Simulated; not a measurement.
**A faulty run on random diamond-structure alloy of Si and Ge (64 atoms)**

Program: an electronic-structure code. The cell: 33 Si and 31 Ge.

Contents of input.yaml:

```yaml
crystal:
  lattice:
    - [11.082, 0.0, 0.0]
    - [0.0, 11.082, 0.0]
    - [0.0, 0.0, 11.082]
  atoms:
    - { symbol: Si, position: [0.99986, 0.00077, 0.00114] }
    - { symbol: Si, position: [0.12467, 0.12414, 0.12452] }
    - { symbol: Si, position: [0.00099, 0.24667, 0.2473] }
    - { symbol: Ge, position: [0.12489, 0.3697, 0.37452] }
    - { symbol: Si, position: [0.2486, 0.00279, 0.25047] }
    - { symbol: Si, position: [0.37333, 0.12268, 0.3763] }
    - { symbol: Si, position: [0.24792, 0.25008, 0.00258] }
    - { symbol: Si, position: [0.37433, 0.37226, 0.12411] }
    - { symbol: Ge, position: [0.00275, 0.00123, 0.49943] }
    - { symbol: Si, position: [0.12609, 0.12637, 0.62441] }
    - { symbol: Ge, position: [0.9995, 0.24914, 0.75061] }
    - { symbol: Si, position: [0.12756, 0.37308, 0.87517] }
    - { symbol: Ge, position: [0.24863, 0.99862, 0.74895] }
    - { symbol: Ge, position: [0.37408, 0.12431, 0.87846] }
    - { symbol: Si, position: [0.25019, 0.24542, 0.49972] }
    - { symbol: Ge, position: [0.37199, 0.37383, 0.62461] }
    - { symbol: Ge, position: [0.00052, 0.49784, 0.99823] }
    - { symbol: Ge, position: [0.1261, 0.62714, 0.12278] }
    [... 40 atom lines left out ...]
    - { symbol: Ge, position: [0.50167, 0.75259, 0.74878] }
    - { symbol: Si, position: [0.62669, 0.87664, 0.87673] }
    - { symbol: Si, position: [0.74993, 0.50009, 0.74725] }
    - { symbol: Ge, position: [0.87113, 0.6255, 0.87535] }
    - { symbol: Ge, position: [0.74636, 0.75136, 0.50028] }
    - { symbol: Ge, position: [0.87379, 0.87766, 0.627] }
kpoints:
  mp_grid: { grid: [1, 1, 1] }
hamiltonian:
  xc: pbe
scf:
  occupations: { method: gaussian, width: 0.025 }
  max_iter: 80
output:
  forces: true
```

The run is started by

```console
$ dft run input.yaml --threads 4 --pin off --max-ram 8192MiB --backend cpu --events-out ev --progress --plain --runs-dir out
```

Numbers of over 12 decimals in the logs are rounded to 6 here.

Log:

```text
Engine: dft, aarch64-unknown-linux-gnu
Pseudopotentials: kind: paw
Pseudopotential: Si, paw, valence charge 4, recommended cutoff 420 eV (normal), Si.paw
Pseudopotential: Ge, paw, valence charge 14, recommended cutoff 420 eV (normal), Ge.paw
[... 5 lines on functional and potentials left out ...]
Crystal: 64 atoms, lattice volume = 1360.988 Å³
Basis set: ecut = 420 eV, 26745 PW (Γ), exchange–correlation on 150×150×150 points (8 copies of the dense FFT grid, shifted against one another)
Bands: 347, of which v1, the nominal top of the filled ones, is band 283 counted from 1 (282 counted from 0)
Symmetry: 1 space group operations
Space group: P1 (ITA 1), of the structure as read, at distance tolerance 1.1e-4 Å
k-points: 1
[... 5 lines on functional and potentials left out ...]
Initial density: superposition of atomic densities (neutral atoms: chi_scale 0, normalization atom), corrected by the library's trained network
Initial wavefunctions: pseudopotential atomic-orbital guess
Functional: x = pbe(κ = 0.804, μ = 0.219515), c = pbe(β = 0.066725)
SCF iter   1: F=—  HF=-520910.605103 eV  |F-HF|=—  |Δ(HF+E_count)|=         —  Δρ=5.05e0  dr2=1.35e6  ethr=1.77e-3  ⟨swp⟩=70.0  Hψ=24064  notcnv=1  defer=106
preconditioner: auto → Resta (q_TF=auto, 2.357 Å⁻¹)  ε∞=1.0  [insulator: Δε(μ)=2.059 eV  Ē_g=179.862 eV  σ=0.025 eV  W_gap=1.00  n_scr=304 (ndim 8)  ℏωp=2.5 eV  f_vac=0.126  D(μ)=0.00/eV (n_scr^D=0)  ε∞_Penn≈1.0  vacuum switching on, ρ_ref=2.3e0 e/Å³]
SCF iter   2: F=—  HF=-380863.864145 eV  |F-HF|=—  |Δ(HF+E_count)|=    1.40e5  Δρ=2.17e0  dr2=3.39e5  ethr=1.77e-3  ⟨swp⟩=46.0  Hψ=21958  notcnv=197  defer=64
SCF iter   3: F=—  HF=-224419.587702 eV  |F-HF|=—  |Δ(HF+E_count)|=    1.56e5  Δρ=1.40e0  dr2=1.05e5  ethr=1.77e-3  ⟨swp⟩=46.0  Hψ=17731  notcnv=159  defer=45
automatic band count: iteration 3 solves 328 bands in place of 347: the levels show a gap, and the empty bands left out lie too high to hold charge; the band table lists the bands solved (type scf.n_extra_bands for more)
SCF iter   4: F=—  HF=-187098.937098 eV  |F-HF|=—  |Δ(HF+E_count)|=    3.73e4  Δρ=1.04e0  dr2=6.20e4  ethr=1.77e-3  ⟨swp⟩=46.0  Hψ=17460  notcnv=81  defer=45
SCF iter   5: F=—  HF=-164453.675779 eV  |F-HF|=—  |Δ(HF+E_count)|=    2.26e4  Δρ=1.03e0  dr2=6.13e4  ethr=1.77e-3  ⟨swp⟩=46.0  Hψ=13823  notcnv=96  defer=44
SCF iter   6: F=—  HF=-158509.647101 eV  |F-HF|=—  |Δ(HF+E_count)|=    5.94e3  Δρ=5.43e-1  dr2=1.86e4  ethr=1.77e-3  ⟨swp⟩=46.0  Hψ=14204  notcnv=8  defer=44
SCF iter   7: F=—  HF=-155959.403515 eV  |F-HF|=—  |Δ(HF+E_count)|=    2.55e3  Δρ=5.39e-1  dr2=2.38e4  ethr=1.77e-3  ⟨swp⟩=41.0  Hψ=7974  notcnv=0  defer=44
SCF iter   8: F=—  HF=-166252.311719 eV  |F-HF|=—  |Δ(HF+E_count)|=    1.03e4  Δρ=1.55e0  dr2=2.13e5  ethr=1.77e-3  ⟨swp⟩=46.0  Hψ=14279  notcnv=0  defer=42  recentre
SCF iter   9: F=—  HF=-153195.418635 eV  |F-HF|=—  |Δ(HF+E_count)|=    1.31e4  Δρ=3.27e-1  dr2=3.64e3  ethr=1.77e-3  ⟨swp⟩=13.0  Hψ=9771  notcnv=0  defer=52
automatic band count: iteration 9 solves 347 bands in place of 328: the fill leaves degenerate levels part filled, so the SCF keeps every band
SCF iter  10: F=—  HF=-153483.888730 eV  |F-HF|=—  |Δ(HF+E_count)|=    2.88e2  Δρ=3.75e-1  dr2=1.60e4  ethr=1.77e-3  ⟨swp⟩=31.0  Hψ=5890  notcnv=0  defer=58  recentre
[...]
SCF iter  34: F=—  HF=-152053.819837 eV  |F-HF|=—  |Δ(HF+E_count)|=   7.03e-7  Δρ=1.12e-4  dr2=7.79e-5  ethr=6.87e-9  ⟨swp⟩=5.0  Hψ=609  notcnv=0  defer=55
SCF iter  35: F=—  HF=-152053.819847 eV  |F-HF|=—  |Δ(HF+E_count)|=   1.05e-5  Δρ=6.90e-5  dr2=5.45e-5  ethr=6.87e-9  ⟨swp⟩=7.0  Hψ=760  notcnv=0  defer=55
SCF iter  36: F=—  HF=-152053.819856 eV  |F-HF|=—  |Δ(HF+E_count)|=   8.49e-6  Δρ=9.92e-5  dr2=3.61e-4  ethr=6.87e-9  ⟨swp⟩=7.0  Hψ=508  notcnv=0  defer=55  recentre
SCF iter  37: F=—  HF=-152053.819844 eV  |F-HF|=—  |Δ(HF+E_count)|=   1.15e-5  Δρ=5.60e-5  dr2=2.17e-5  ethr=6.87e-9  ⟨swp⟩=7.0  Hψ=583  notcnv=0  defer=55
SCF iter  38: F=—  HF=-152053.819845 eV  |F-HF|=—  |Δ(HF+E_count)|=   6.27e-7  Δρ=5.96e-5  dr2=2.68e-5  ethr=3.83e-9  ⟨swp⟩=4.0  Hψ=366  notcnv=0  defer=55
SCF iter  39: F=—  HF=-152053.819846 eV  |F-HF|=—  |Δ(HF+E_count)|=   6.63e-7  Δρ=4.29e-5  dr2=1.39e-5  ethr=3.83e-9  ⟨swp⟩=3.0  Hψ=346  notcnv=0  defer=55
SCF iter  40: F=—  HF=-152053.819846 eV  |F-HF|=—  |Δ(HF+E_count)|=   7.43e-7  Δρ=2.76e-5  dr2=8.76e-6  ethr=2.45e-9  ⟨swp⟩=4.0  Hψ=436  notcnv=0  defer=55
SCF iter  41: F=—  HF=-152053.819846 eV  |F-HF|=—  |Δ(HF+E_count)|=   7.56e-8  Δρ=2.25e-5  dr2=2.67e-6  ethr=1.55e-9  ⟨swp⟩=3.0  Hψ=401  notcnv=0  defer=55
SCF iter  42: F=—  HF=-152053.819847 eV  |F-HF|=—  |Δ(HF+E_count)|=   2.19e-7  Δρ=1.53e-5  dr2=1.63e-6  ethr=4.72e-10  ⟨swp⟩=4.0  Hψ=640  notcnv=0  defer=55
SCF iter  43: F=-152053.819846 eV  HF=-152053.819847 eV  |F-HF|=1.71e-7  |Δ(HF+E_count)|=   4.38e-8  Δρ=1.04e-5  dr2=5.35e-7  ethr=1.77e-10  ⟨swp⟩=44.0  Hψ=4981  notcnv=0
SCF 1 converged in 43 iterations: F = -152053.819846 eV  dr2 = 5.35e-7
[...]
SCF converged after 43 iterations
Free energy (F): -152053.819846 eV
Harris-Foulkes:  -152053.819847 eV  (|F-HF|=1.71e-7)
Internal energy: -152053.797211 eV  (E = F + TS)
E sigma→0 (E₀):  -152053.808529 eV
Entropy (-TS):   -0.022636 eV (-0.354 meV/atom)
Fermi energy:    7.288029 eV
--- Per-component energies (eV) ---
  E_band       = -4754.315989
  E_kinetic    = 4917.538123
  E_local      = -91741.265624  (includes V_loc(G=0)·N_el)
  E_nonlocal   = 13921.285383
  E_hartree    = 40778.227748
  E_xc         = -4169.648464
  E_vxc        = -3542.472338  (∫ρ·V_xc dr)
  E_paw        = -79592.421886  (= ΣΔE_a)
  E_vpaw       = -9865.866990  (= ΣTr[D̂ρ^β])
  E_aug_tail   = 0.009186  (compensation charges beyond the density's cutoff)
  E_ewald      = -36167.521677
  E_smearing   = -0.022636  (= −TS)
  E_closure    = 0.000000  (closes the sum)
  Σ components = -152053.819846   (vs F -152053.819846, Δ=0.00e0)
--- Forces (eV/Å), atoms counted from 1 ---
  atom   1  Si    -0.05704521    -0.03007384    -0.09935756
  atom   2  Si     0.01022664    -0.16208350     0.27976633
  atom   3  Si     0.04313934    -0.03236635    -0.07000181
  atom   4  Ge     0.03467477    -0.18615542     0.05260137
  atom   5  Si    -0.06542963    -0.03337609     0.06198570
  atom   6  Si    -0.09270169    -0.21652802     0.04281430
  atom   7  Si    -0.02890556     0.14893359    -0.04181475
  atom   8  Si    -0.03767258    -0.08514766     0.17791137
  atom   9  Ge     0.21009757    -0.10161170    -0.14998390
  atom  10  Si     0.05558153     0.05964448    -0.01232633
  atom  11  Ge    -0.02659194     0.02005650     0.18599025
  atom  12  Si     0.29985967     0.07680567    -0.32844915
  atom  13  Ge    -0.06805941    -0.04568729    -0.08202805
  atom  14  Ge     0.00985919    -0.09395830    -0.04476902
[...]
atom  63  Ge    -0.22828782    -0.19444899    -0.09237309
  atom  64  Ge    -2.22926429     2.39977998     2.30341667
  max |Σ_I F_I| component: 2.53e-3 eV/Å
```

It took 3.1 min on 4 threads of Arm Neoverse V2, shared host; peak memory 1.6 GiB.

**Question.** What is wrong with this input, and how is it mended?

Atoms that overlap: crystal.atoms[54].position = [0.75903364, 0.00089, 0.75421].

The fix is to restore the position.

The run converged all the same, so the exit status doesn't show the fault.

[Logs are printed without paths, hosts, clocks, repeated set-up lines and the standing remarks that a program may print on its own settings, such as how far it seeks lower states.]

[Hosts, paths, dates, database ids (printed as entryN), source tags and the programs' standing remarks are cut or masked in the printed files.]
